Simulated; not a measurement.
## Cd/SiC/Cd: the effect of an inserted layer: cost of one run

PBE DFT, plane waves, PAW files. The cell holds 18 atoms.

input.yaml reads:

```yaml
crystal:
  lattice:
    - [3.03, 0.0, 0.0]
    - [-1.515, 2.6240569735, 0.0]
    - [0.0, 0.0, 51.1710569682]
  atoms:
    - { symbol: Cd, position: [0.0, 0.0, 0.1563383771] }
    - { symbol: Cd, position: [0.33333333, 0.66666667, 0.2120339239] }
    - { symbol: Cd, position: [0.0, 0.0, 0.2677294708] }
[... 9 atom lines left out ...]
    - { symbol: C, position: [0.33333333, 0.66666667, 0.6266337299] }
    - { symbol: Si, position: [0.0, 0.0, 0.6389861473] }
    - { symbol: Cd, position: [0.33333333, 0.66666667, 0.6765749824] }
    - { symbol: Cd, position: [0.0, 0.0, 0.7322705292] }
    - { symbol: Cd, position: [0.33333333, 0.66666667, 0.7879660761] }
    - { symbol: Cd, position: [0.0, 0.0, 0.8436616229] }
kpoints:
  mp_grid: { grid: [8, 8, 1] }
scf:
  occupations: { method: fermi_dirac, width: 0.1 }
  max_iter: 150
hamiltonian:
  xc: pbe
efield:
  axis: 3
  dipole_correction: true
relax:
  f_tol: 0.04
  max_steps: 60
output:
  forces: true
```

On the command line:

```sh
> dft run input.yaml --threads 4 --pin off --max-ram 10240MiB --backend cpu --events-out ev --progress --plain --runs-dir out
```

The cutoff in use is 420 eV. For reference, a run of the same kind (16 atoms, 10 k-points, 116 bands and 7,005 plane waves; 56 SCF cycles) took 2.8 min and 1.2 GiB on the same hardware.

**Question.** How long does this run take on 4 threads of Intel Xeon at 2.50GHz (Skylake/Cascade Lake), shared host, and how much memory does it need?

A cutoff of 420 eV is a sphere of radius 10.5 Å⁻¹, so a cell of 407 Å³ holds about V·G³/6π² = 7,951 plane waves. At two electrons a band, the 244 electrons need 122 bands, and 25 more are carried. Symmetry cuts the 8×8×1 mesh from 64 to 10 points. The run has 10 k-points, 147 bands and 7,875 plane waves. Taking the work of a cycle as k-points × spins × bands × plane waves, that is 1.4 times the reference, or 4 min at the reference's 56 cycles. The run needed 50 SCF cycles over 7 ionic steps, which makes it about 3.6 min. One copy of the wavefunctions takes 0.17 GiB at 16 bytes a coefficient, against 0.12 GiB in the reference; grids, projectors and work arrays come on top. Measured: about 2.4 min, with a peak of 1.6 GiB. The run was quicker than this simple count says.

[Logs are printed without paths, hosts, clocks, repeated set-up lines and the standing remarks that a program may print on its own settings, such as how far it seeks lower states.]

[Hosts, paths, dates, database ids (printed as entryN), source tags and the programs' standing remarks are cut or masked in the printed files.]
